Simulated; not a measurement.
Entries from a set of simulations; values are calculated unless marked as measured.

```cif
data_alga2n3
_symmetry_space_group_name_H-M 'I-4m2'
_symmetry_Int_Tables_number 119
_cell_length_a 3.1555
_cell_length_b 3.1555
_cell_length_c 13.3413
_cell_angle_alpha 90.000
_cell_angle_beta 90.000
_cell_angle_gamma 90.000
_cell_volume 132.84
loop_
_atom_site_label
_atom_site_type_symbol
_atom_site_symmetry_multiplicity
_atom_site_Wyckoff_symbol
_atom_site_fract_x
_atom_site_fract_y
_atom_site_fract_z
_atom_site_occupancy
Al1 Al 2 a 0.00000 0.00000 0.00000 1
Ga1 Ga 4 e 0.50000 0.50000 0.16487 1
N1 N 4 f 0.00000 0.50000 0.07908 1
N2 N 2 d 0.50000 0.00000 0.25000 1
_calc_subject '(AlN)1(GaN)2 [001] superlattice, started as zinc blende: from the cell to its phonons'
_calc_method 'DFT PBEsol, scalar-relativistic, plane waves, PAW'
_calc_program 'unnamed code'
_calc_settings_of_one_run 'cutoff 420 eV, 8×8×8 k-mesh, fixed occupations'
_calc_cost '4 runs, 7.5 min in all on 8 threads of Arm Neoverse V2, shared host (the runs of this entry)'
_calc_notes 'The structure was built from a prototype and need not be the compound’s stable phase. The program’s warnings: field response mesh resolution and symmetry narrowed by fft grid. With the field response the log warns that the k mesh is coarse for the force constants too, so the frequencies may not be converged. The starting cell was built on a prototype and not taken from a measurement, so the phase need not exist. With the macroscopic field of the longitudinal modes the top of the zone-centre spectrum lies at 796 cm⁻¹, against 733 cm⁻¹ without it. Averaged over orientations, the strongest Raman line at 532 nm and 300 K is at 555 cm⁻¹, among the modes without the field; their longitudinal partners can be Raman active too. These are harmonic frequencies at zero temperature: anharmonic shifts, linewidths and thermal expansion are left out.'
_calc_space_group_after_relaxation_within_0p01_a 'I-4m2'
_calc_volume_per_atom '11.1 Å³'
_calc_gap_on_the_k_mesh '2.38 eV'
_calc_highest_optical_mode_at_the_zone_centre_no_lo_to_term '733 cm⁻¹'
_calc_top_of_the_zone_centre_spectrum_with_the_field '796 cm⁻¹'
_calc_lowest_optical_zone_centre_mode '172 cm⁻¹'
_calc_mean_high_frequency_dielectric_constant '5.45'
_calc_mean_static_dielectric_constant '9.75'
_calc_largest_born_charge_third_of_the_trace '-2.62 e'
_calc_imaginary_modes_at_gamma_the_only_wavevector_solved 'none'
```

[Logs are printed without paths, hosts, clocks, repeated set-up lines and the standing remarks that a program may print on its own settings, such as how far it seeks lower states.]

[Hosts, paths, dates, database ids (printed as entryN), source tags and the programs' standing remarks are cut or masked in the printed files.]
